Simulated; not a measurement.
# How well the gap of Sb (honeycomb multilayer) can be computed, part 2 of 2

Aim: a best estimate of the quasiparticle gap of Sb (honeycomb multilayer), with each correction and its cost laid out.

Density functionals, hybrids, G0W0, plane waves, PAW. Known limits of the many-body steps: not at the basis limit; coarse mesh for a sheet; no spin-orbit coupling.

So far. Step 4 (HSE06): The gap stands +0.55 eV against PBE. Step 5 (G0W0, 3×3×1 mesh, 267 empty bands, screening to 36 eV …): The gap on the mesh goes from 0.89 eV to 0.93 eV, a correction of +0.04 eV. Between the two edge states, bare exchange in place of the xc potential would open the gap by 4.78 eV, and correlation takes back 4.74 eV. The start differs from the 0.92 eV found before because the density comes from another mesh.

**6. G0W0, 3×3×1 mesh, 647 empty bands, screening to 65 eV, PAW set soft_1 files**

Level of this step: G0W0 on PBE, plane waves, PAW; PAW set soft_1.

Bands and screening cutoff are moved together, since each hides the error of the other.

Contents of input.yaml:

```yaml
crystal:
  lattice:
    - [4.078463948, 0.0, 0.0]
    - [-2.039231974, 3.5320533874, 0.0]
    - [0.0, 0.0, 37.8]
  atoms:
    - { symbol: Sb, position: [0.3333333333, 0.6666666667, 0.4468740392] }
    - { symbol: Sb, position: [0.6666666667, 0.3333333333, 0.4033444523] }
    - { symbol: Sb, position: [0.6666666667, 0.3333333333, 0.5966555477] }
    - { symbol: Sb, position: [0.3333333333, 0.6666666667, 0.5531259608] }
  periodic: [true, true, false]
kpoints:
  mp_grid: { grid: [3, 3, 1] }
hamiltonian:
  xc: pbe
  pseudopotentials: { kind: paw, paw: { folder: soft_1 } }
scf:
  occupations: { method: fixed }
  convergence: { dr2_threshold: 1.0e-10 }
gw:
  n_empty_bands: 647
  ecut_chi: 65.0
  qp_bands: [v2, c2]
  qp_kpoints: band_edges
  screening: { model: contour_deformation }
```

Started as:

```
$ dft run input.yaml --threads 4 --pin off --max-ram 17510MiB --backend cpu --events-out ev --progress --plain --runs-dir out
```

Numbers of over 12 decimals in the logs are rounded to 6 here.

What it wrote:

```text
[...]
Crystal: 4 atoms, lattice volume = 544.522 Å³
Basis set: ecut = 420 eV, 10591 PW (Γ)
Bands: 36, of which v1, the nominal top of the filled ones, is band 30 counted from 1 (29 counted from 0)
Symmetry: 12 space group operations
[...]
k-points: 3 of 9 (time reversal used)
[...]
SCF iter  11: F=-25937.165783 eV  HF=-25937.165783 eV  |F-HF|=1.09e-10  |Δ(HF+E_count)|=  2.91e-11  Δρ=2.79e-8  dr2=3.99e-12  ethr=1.00e-12  ⟨swp⟩=13.3  Hψ=612  notcnv=0
SCF 1 converged in 11 iterations: F = -25937.165783 eV  dr2 = 3.99e-12
[...]
G₀W₀ screening: q 1/3
[... further progress lines ...]
[...]
SCF converged after 11 iterations
Free energy (F): -25937.165783 eV
[...]
Internal energy: -25937.165783 eV  (E = F + TS)
E sigma→0 (E₀):  -25937.165783 eV
Fermi energy:    -4.521325 eV
[...]
--- Band table (eV) ---
  k-point 0: bands = [... 26 lower, -4.5765, -4.5765, -4.5213, -4.5213, -3.0414, -2.5928, -1.8315, -1.8315, ... 2 higher]
  k-point 1: bands = [... 26 lower, -5.8941, -5.8638, -5.8397, -5.2126, -3.6296, -3.0258, -1.8298, -1.2101, ... 2 higher]
  k-point 2: bands = [... 26 lower, -6.9156, -6.5675, -6.4241, -6.1280, -3.4491, -2.9796, -1.5154, -1.5067, ... 2 higher]
[...]
0    29     -4.5213   -15.3687     1.2947   -13.8483  0.7169    -4.7486    -4.7471  root
     0    30     -4.5213   -15.3687     1.2947   -13.8483  0.7169    -4.7486    -4.7471  root
     0    31     -3.0414    -8.7019    -3.8064   -12.6941  0.7310    -2.8543    -2.8556  root
     0    32     -2.5928    -8.7468    -4.1359   -13.1931  0.7168    -2.2791    -2.2824  root
     1    29     -5.8397   -15.0019     1.6941   -13.0278  0.6975    -6.1212    -6.1196  root
     1    30     -5.2126   -13.8335     1.0530   -12.6176  0.7107    -5.3772    -5.3755  root
     1    31     -3.6296    -7.2420    -3.2728   -10.5013  0.7327    -3.6432    -3.6432  root
     1    32     -3.0258    -7.5221    -3.5501   -11.1611  0.7170    -2.9366    -2.9370  root
     2    29     -6.4241   -14.2750     1.7964   -12.2186  0.6736    -6.6932    -6.6841  root
     2    30     -6.1280   -14.2311     1.4881   -12.5324  0.7007    -6.3404    -6.3386  root
     2    31     -3.4491    -6.5863    -3.2559    -9.8188  0.7280    -3.4726    -3.4726  root
     2    32     -2.9796    -6.9865    -3.4449   -10.4770  0.7101    -2.9340    -2.9342  root
```

Run time: 3.9 min. Hardware: 4 threads of Arm Neoverse V1, shared host; peak memory 6.6 GiB; 15 min of CPU time.

Numbers from this step:

| Property | Result |
| --- | --- |
| bands summed | 677 |
| plane waves in the screening matrix | 667 |
| q-points in the mesh | 9 |
| G0W0 gap on the mesh | 1.104 eV |
| k of the valence top | 0, 0, 0 |
| k of the conduction bottom | 0, 0.3333, 0 |
| starting gap on the mesh | 0.8917 eV |
| Z at the valence top | 0.7169 |
| Z at the conduction bottom | 0.7327 |
| least direct G0W0 gap on the computed points | 1.732 eV |

Against the run with 3×3×1 mesh, 267 empty bands, screening to 36 eV, PAW set soft_1 files, the gap moves by +0.17 eV.

Limits: finite bands, cutoff and mesh; coarse mesh for a sheet; no spin-orbit coupling. v1 is the top filled band, c1 the lowest empty one. Levels before and after the correction, in eV, zero at the valence-band top of each column:

|  | conduction bottom | valence top |
| --- | --- | --- |
| Kohn-Sham | 0.89 | 0.00 |
| G0W0 | 1.10 | 0.00 |

|  | level | occupation | energy (eV) |
| --- | --- | --- | --- |
| Kohn-Sham | Γ v2-v1 | 2 | 0.000 |
| Kohn-Sham | Γ c1 | 0 | 1.480 |
| Kohn-Sham | Γ c2 | 0 | 1.929 |
| Kohn-Sham | (0 0.333 0) v2 | 2 | -1.318 |
| Kohn-Sham | (0 0.333 0) v1 | 2 | -0.691 |
| Kohn-Sham | (0 0.333 0) c1 | 0 | 0.892 |
| Kohn-Sham | (0 0.333 0) c2 | 0 | 1.495 |
| G0W0 | Γ v2-v1 | 2 | 0.000 |
| G0W0 | Γ c1 | 0 | 1.891 |
| G0W0 | Γ c2 | 0 | 2.465 |
| G0W0 | (0 0.333 0) v2 | 2 | -1.373 |
| G0W0 | (0 0.333 0) v1 | 2 | -0.628 |
| G0W0 | (0 0.333 0) c1 | 0 | 1.104 |
| G0W0 | (0 0.333 0) c2 | 0 | 1.810 |

The parts of the quasiparticle energy at the two band edges (eV; QP = start + Σx + Σc − Vxc):

```csv
run,edge,start,Σx,Σc,Vxc,Z,QP
297 bands,valence top,-4.52,-15.37,1.65,-13.85,0.72,-4.39
297 bands,conduction bottom,-3.63,-7.24,-3.09,-10.50,0.73,-3.46
677 bands,valence top,-4.52,-15.37,1.29,-13.85,0.72,-4.75
677 bands,conduction bottom,-3.63,-7.24,-3.27,-10.50,0.73,-3.64
```

**7. The ladder**

Times are wall times on 4 threads of Arm Neoverse V1, shared host, good to a factor of about two. G0W0 rows are gaps on the mesh, lowered by the amount that the mesh misses the start's edges, a rough step that assumes the same correction there.

| level | gap (eV) | least direct gap (eV) | time |
| --- | --- | --- | --- |
| PBE | 0.92 | 1.35 | 9.4 s |
| PBE+SOC | 0.64 | 1.18 | 37 s |
| HSE06 | 1.47 | 1.87 | 88 s |
| G0W0@PBE (267 empty bands) | 0.93 | - | 43 s |
| G0W0@PBE (647 empty bands) | 1.10 | - | 3.9 min |

**8. Adding up the best estimate**

| term | eV | running total (eV) |
| --- | --- | --- |
| G0W0 on the mesh, top rung | 1.104 | 1.104 |
| to the limit, by a line in one over the bands through the two top rungs | +0.137 | 1.241 |
| spin-orbit change, from PBE | −0.271 | 0.969 |

**9. Outcome**

* PBE gap: 0.92 eV, indirect
* HSE06: 1.47 eV
* G0W0, top rung on the mesh: 1.10 eV
* best estimate, G0W0@PBE with spin-orbit change: 0.97 eV
* GW settings of the top rung: 3×3×1 mesh, 647 empty bands, screening to 65 eV, PAW set soft_1 files
* known limits: one-shot GW, static lattice; one k mesh, untested; coarse mesh for a sheet

The best estimate for G0W0@PBE is 0.97 eV, indirect by PBE+SOC, against 0.64 eV at the start (both with spin-orbit coupling). The limit rests on the two highest rungs, unchecked by another pair. Among the functionals HSE06 comes nearest: +0.23 eV from the estimate without its spin-orbit term (1.24 eV). All runs took 6.8 min, 67 % of it in G0W0. The mesh in the plane is coarse for a sheet; gap and any exciton binding can still move on denser ones.

[Paths, hosts, dates, memory and timing lines, banners, echoed tables and standing remarks are left out of the program output.]

[Logs are printed without paths, hosts, clocks, repeated set-up lines and the standing remarks that a program may print on its own settings, such as how far it seeks lower states.]

[Runs of the session that timed out or met a known fault of the program may be left out.]

[Cells called generated may have been cut or substituted from an entry of the Crystallography Open Database or the Materials Project.]

[Hosts, paths, dates, database ids (printed as entryN), source tags and the programs' standing remarks are cut or masked in the printed files.]
